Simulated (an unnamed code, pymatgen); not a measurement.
# An unknown phase: cell and symmetry from its lines

A single-phase powder gives the lines below with neutrons of λ = 1.622 Å. Its formula is Nb2TlSe4.

The pattern is calculated, not measured: kinematic powder neutron diffraction, constant wavelength, bound coherent scattering lengths of natural elements, Lorentz factor 1/(sin² θ cos θ), nuclear scattering alone (pymatgen; no thermal factor). In this Laue class inequivalent planes fall at the same angle; a line is named by one strong member, which may differ between radiations. Listed are lines of intensity 0.1 or more between 10° and 55°.

| 2θ (°) | d (Å) | I |
| --- | --- | --- |
| 11.458 | 8.1244 | 24.7 |
| 17.223 | 5.4163 | 9.2 |
| 23.032 | 4.0622 | 0.2 |
| 28.903 | 3.2498 | 17.8 |
| 31.072 | 3.0278 | 61.4 |
| 31.621 | 2.9766 | 20.8 |
| 33.219 | 2.8372 | 12.4 |
| 34.851 | 2.7081 | 2.2 |
| 35.740 | 2.6429 | 36.9 |
| 39.032 | 2.4277 | 100.0 |
| 40.899 | 2.3213 | 3.8 |
| 42.949 | 2.2153 | 42.0 |
| 47.068 | 2.0311 | 0.2 |
| 47.378 | 2.0185 | 69.2 |
| 52.238 | 1.8422 | 8.0 |
| 53.385 | 1.8054 | 7.8 |

Find the lattice, the cell and the symmetry.

A cell with hexagonal axes accounts for every line: 1/d² = 4(h² + hk + k²)/(3a²) + l²/c². Least squares over the listed lines gives 4/(3a²) = 0.109076 and 1/c² = 0.003788 Å⁻².

| 2θ (°) | 1/d² obs | hkl | 1/d² calc |
| --- | --- | --- | --- |
| 11.458 | 0.01515 | 002 | 0.01515 |
| 17.223 | 0.03409 | 003 | 0.03409 |
| 23.032 | 0.06060 | 004 | 0.06060 |
| 28.903 | 0.09469 | 005 | 0.09469 |
| 31.072 | 0.10907 | 100 | 0.10908 |
| 31.621 | 0.11286 | 101 | 0.11286 |
| 33.219 | 0.12423 | 102 | 0.12423 |
| 34.851 | 0.13635 | 006 | 0.13635 |
| 35.740 | 0.14316 | 103 | 0.14316 |
| 39.032 | 0.16968 | 104 | 0.16968 |
| 40.899 | 0.18559 | 007 | 0.18559 |
| 42.949 | 0.20376 | 015 | 0.20377 |
| 47.068 | 0.24241 | 008 | 0.24240 |
| 47.378 | 0.24542 | 106 | 0.24543 |
| 52.238 | 0.29467 | 017 | 0.29467 |
| 53.385 | 0.30679 | 009 | 0.30679 |

Cell: a = 3.4963 Å, c = 16.2488 Å; volume 172.0 Å³.

In the true structure no condition holds for general hkl: the lattice is primitive. The space group sets no further condition on zones or rows. Absences alone leave P3, P-3, P312, P321, P3m1, P31m, P-31m, P-3m1, P6, P-6, P6/m, P622, P6mm, P-6m2, P-62m and P6/mmm; intensities must choose among them.

In the model, 1 formula unit of Nb2TlSe4 fills the cell, 24.6 Å³ a site, density 6.82 g/cm³.

The structure behind the pattern is Nb₂TlSe₄ in P3m1 (no. 156):

| site | atom | x | y | z |
| --- | --- | --- | --- | --- |
| 1a | Tl | 0 | 0 | 0.0153 |
| 1c | Nb | 2/3 | 1/3 | 0.7173 |
| 1a | Nb | 0 | 0 | 0.2938 |
| 1a | Se | 0 | 0 | 0.8200 |
| 1c | Se | 2/3 | 1/3 | 0.1907 |
| 1c | Se | 2/3 | 1/3 | 0.3957 |
| 1a | Se | 0 | 0 | 0.6157 |

A made-up structure: cell and coordinates come from a PBE relaxation of a made-up starting structure.

Measured cost of the runs behind these results (Nb2TlSe4), all on 4 threads of Arm Neoverse V2, shared host:

| program | run | level | atoms | k-mesh | cutoff | wall time |
| --- | --- | --- | --- | --- | --- | --- |
| pymatgen | neutron powder pattern | – | – | – | – | 1.4 s |
| unnamed code | cell relaxation | PBE | 7 | 9×9×2 | 420 eV | 69 s |

[A formula made up here can match a known compound.]
